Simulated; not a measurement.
# From PBE to G0W0: Bi3B4As (ordered alloy, started on the zincblende lattice) (P-43m), part 2 of 2

Aim: the quasiparticle gap of Bi3B4As (ordered alloy, started on the zincblende lattice) (P-43m), starting from PBE.

PBE, then G0W0 on it, plane waves, PAW. Known limits of the many-body steps: not at the basis limit; mesh may overstate the screening; no spin-orbit coupling; coarse k mesh.

So far. Step 2 (Bands along the symmetry lines): The gap is indirect, with the least direct gap 0.26 eV higher. Step 3 (One-shot GW): The gap on the mesh goes from 0.48 eV to 0.76 eV, a correction of +0.28 eV. Between the two edge states, bare exchange in place of the xc potential would open the gap by 5.46 eV, and correlation takes back 5.18 eV.

## 3. One-shot GW (continued)

Level of this step: G0W0 on PBE, plane waves, PAW.

Mean over the mesh in bins of 0.25 1/Å. The static inverse dielectric function, diagonal by length of q+G:

```csv
length of q+G (Å⁻¹),"static inverse dielectric function, diagonal"
0.59,0.171
0.83,0.246
1.02,0.331
1.29,0.379
1.44,0.436
1.78,0.527
2.04,0.590
2.22,0.633
2.48,0.686
2.70,0.724
2.98,0.770
3.20,0.802
3.47,0.835
3.74,0.869
4.00,0.896
4.25,0.918
4.50,0.935
4.74,0.949
5.00,0.960
5.26,0.970
```

The parts of the quasiparticle energy at the two band edges (eV; QP = start + Σx + Σc − Vxc):

```
 run               edge  start      Σx     Σc     Vxc     Z     QP
G0W0        valence top  10.64  -15.12   0.93  -13.96  0.76  10.41
G0W0  conduction bottom  11.12   -9.55  -4.24  -13.85  0.75  11.18
```

## 4. Spin-orbit coupling

Spin-orbit coupling can split or shift the edges; a non-collinear run measures by how much.

This step: DFT, PBE with spin-orbit coupling, plane waves, PAW.

Contents of input.yaml:

```yaml
crystal:
  lattice:
    - [5.3370422133, 0.0, 0.0]
    - [0.0, 5.3370422133, 0.0]
    - [0.0, 0.0, 5.3370422133]
  atoms:
    - { symbol: As, position: [0.0, 0.0, 0.0] }
    - { symbol: B, position: [0.7670308194, 0.7670308194, 0.7670308194] }
    - { symbol: Bi, position: [0.5, 0.5, 0.0] }
    - { symbol: B, position: [0.2329691806, 0.2329691806, 0.7670308194] }
    - { symbol: Bi, position: [0.5, 0.0, 0.5] }
    - { symbol: B, position: [0.2329691806, 0.7670308194, 0.2329691806] }
    - { symbol: Bi, position: [0.0, 0.5, 0.5] }
    - { symbol: B, position: [0.7670308194, 0.2329691806, 0.2329691806] }
kpoints:
  mp_grid: { grid: [4, 4, 4] }
  band_path:
    path: [[0.0, 0.0, 0.0], [0.0, 0.5, 0.0], [0.5, 0.5, 0.0], [0.5, 0.5, 0.5]]
    npoints: 1
hamiltonian:
  xc: pbe
scf:
  occupations: { method: fermi_dirac, width: 0.02 }
  n_extra_bands: 12
magnetization:
  noncollinear: true
  spin_orbit: true
output:
  eigenvalues: true
```

Run with:

```bash
$ dft run input.yaml --threads 8 --pin off --max-ram 13824MiB --backend cpu --events-out ev --progress --plain --runs-dir out
```

Numbers of over 12 decimals in the logs are rounded to 6 here.

The log of the run:

```text
[...]
non-collinear run that drives no moment, with spin-orbit: no starting moment large enough to seed its density (crystal.atoms[].spin), no starting occupations that ask for one, no magnetisation constraint and no magnetic field, so the semilocal B_xc is pinned to zero
Crystal: 8 atoms, lattice volume = 152.020 Å³
Basis set: ecut = 420 eV, 2945 PW (Γ)
Bands: 84, of which v1, the nominal top of the filled ones, is band 72 counted from 1 (71 counted from 0)
Symmetry: 24 space group operations + 24 with time reversal
[...]
k-points: 10 of 64 (time reversal used)
Projection manifold: j_resolved (fully-relativistic pseudo-atomic orbitals)
[...]
SCF iter   1: F=—  HF=-42791.865689 eV  |F-HF|=—  |Δ(HF+E_count)|=         —  Δρ=5.79e-2  dr2=8.57e0  dr2_m=0.00e0 (ungated)  ethr=3.10e-3  |M|=0.00e0 ∫|m|=0.00e0 μB  |m|>n=0.0e0 m-floor=0.0e0 τ_xc=0.0e0  β_m=0.30  ⟨swp⟩=7.8  Hψ=4189  notcnv=0
[...]
spin=Noncollinear: Resta preconditioning applied to the charge; magnetization (m_x, m_y, m_z) channels mix plain (no charge-response kernel on spin).
SCF iter   2: F=—  HF=-42790.103297 eV  |F-HF|=—  |Δ(HF+E_count)|=    1.76e0  Δρ=3.35e-2  dr2=2.64e0  dr2_m=0.00e0 (ungated)  ethr=3.10e-3  |M|=0.00e0 ∫|m|=0.00e0 μB  |m|>n=0.0e0 m-floor=0.0e0 τ_xc=0.0e0  β_m=0.48  ⟨swp⟩=2.9  Hψ=1365  notcnv=0  defer=46
[...]
SCF iter   8: F=-42789.424878 eV  HF=-42789.424878 eV  |F-HF|=1.31e-7  |Δ(HF+E_count)|=   3.53e-6  Δρ=6.61e-6  dr2=6.96e-8  dr2_m=0.00e0 (ungated)  ethr=1.39e-10  |M|=0.00e0 ∫|m|=0.00e0 μB  |m|>n=0.0e0 m-floor=0.0e0 τ_xc=0.0e0  ⟨swp⟩=9.6  Hψ=3683  notcnv=0
SCF 1 converged in 8 iterations: F = -42789.424878 eV  dr2 = 6.96e-8
[...]
SCF converged after 8 iterations
Magnetization: |M| = 0.0000 μB,  M = (+0.0000, +0.0000, +0.0000) μB
Absolute magnetization: 0.0000 μB (∫|m|)
  site 0: m = (+0.0000, +0.0000, +0.0000) μB, |m| = 0.0000 μB  (R = 0.89 Å)
  site 1: m = (+0.0000, +0.0000, +0.0000) μB, |m| = 0.0000 μB  (R = 0.89 Å)
  site 2: m = (+0.0000, +0.0000, +0.0000) μB, |m| = 0.0000 μB  (R = 0.98 Å)
  site 3: m = (+0.0000, +0.0000, +0.0000) μB, |m| = 0.0000 μB  (R = 0.89 Å)
  site 4: m = (+0.0000, +0.0000, +0.0000) μB, |m| = 0.0000 μB  (R = 0.98 Å)
  site 5: m = (+0.0000, +0.0000, +0.0000) μB, |m| = 0.0000 μB  (R = 0.89 Å)
  site 6: m = (+0.0000, +0.0000, +0.0000) μB, |m| = 0.0000 μB  (R = 0.98 Å)
  site 7: m = (+0.0000, +0.0000, +0.0000) μB, |m| = 0.0000 μB  (R = 0.89 Å)
Free energy (F): -42789.424878 eV
[...]
Internal energy: -42789.424872 eV  (E = F + TS)
E sigma→0 (E₀):  -42789.424875 eV
Entropy (-TS):   -0.000006 eV (-0.001 meV/atom)
Fermi energy:    10.922648 eV
[...]
--- Band table (eV; the first three rows and the last of 10) ---
  k-point 0: bands = [... 68 lower, 10.7571, 10.7571, 10.7571, 10.7571, 11.3432, 11.3432, 11.3432, 11.3432, ... 8 higher]
  k-point 1: bands = [... 68 lower, 9.4287, 9.4287, 9.9885, 9.9885, 11.3410, 11.3410, 11.9504, 11.9504, ... 8 higher]
  k-point 2: bands = [... 68 lower, 8.3016, 8.3016, 9.0205, 9.0205, 11.5223, 11.5223, 11.8563, 11.8563, ... 8 higher]
  k-point 9: bands = [... 68 lower, 9.7198, 9.7198, 9.7198, 9.7198, 11.0743, 11.0743, 11.3705, 11.3705, ... 8 higher]
```

Wall time 8.2 s (8 threads of Arm Neoverse V2, shared host); peak memory 2.2 GiB; 61 s of CPU time.

Numbers from this step:

```
gap                  : 0.3172 eV
valence top at       : Γ
conduction bottom at : R
least direct gap     : 0.5861 eV
```

The gap stands −0.17 eV against PBE.

With spin-orbit coupling the PBE gap goes from 0.486 eV to 0.317 eV, a change of −0.169 eV, read at the same corners and edge points and on the mesh. Added to the G0W0 gap, 0.762 eV, it gives 0.593 eV.

## 5. Results

```
PBE gap                    : 0.49 eV, indirect
G0W0 gap on the mesh       : 0.76 eV, from k = Γ to k = (-0.500, -0.500, -0.500)
with the spin-orbit change : 0.59 eV
GW settings                : 2×2×2 mesh, 398 empty bands, screening to 110 eV
known limits               : not at the basis limit; mesh may overstate the screening; coarse k mesh
```

**Reading.** The correction moves the gap on the mesh from 0.48 eV to 0.76 eV (+0.28 eV): the valence edge shifts by −0.23 eV and the conduction edge by +0.05 eV on the run's own scale. Z is 0.76 and 0.75 at the edges, as usual for well-defined quasiparticles. The GW step took 14 s, about 4.5 times the 3.2 s of the PBE step. Bands and cutoff are finite, so the gap is not at the basis limit. The miss can reach some tenths of an eV and take either sign; the mesh is an error of its own. The 2×2×2 mesh is coarse for this cell (its supercell is 11 Å along the shortest edge). The RPA ε∞ on it, from the PBE start, is 61.90; such meshes misread the long-range screening, most where the gap is narrow. The RPA ε∞ on this mesh reaches over 25; with a narrow direct gap a coarse mesh can overstate it, and the correction is then too small.

[Paths, hosts, dates, memory and timing lines, banners, echoed tables and standing remarks are left out of the program output.]

[Logs are printed without paths, hosts, clocks, repeated set-up lines and the standing remarks that a program may print on its own settings, such as how far it seeks lower states.]

[Runs of the session that timed out or met a known fault of the program may be left out.]

[Cells called generated may have been cut or substituted from an entry of the Crystallography Open Database or the Materials Project.]

[Hosts, paths, dates, database ids (printed as entryN), source tags and the programs' standing remarks are cut or masked in the printed files.]
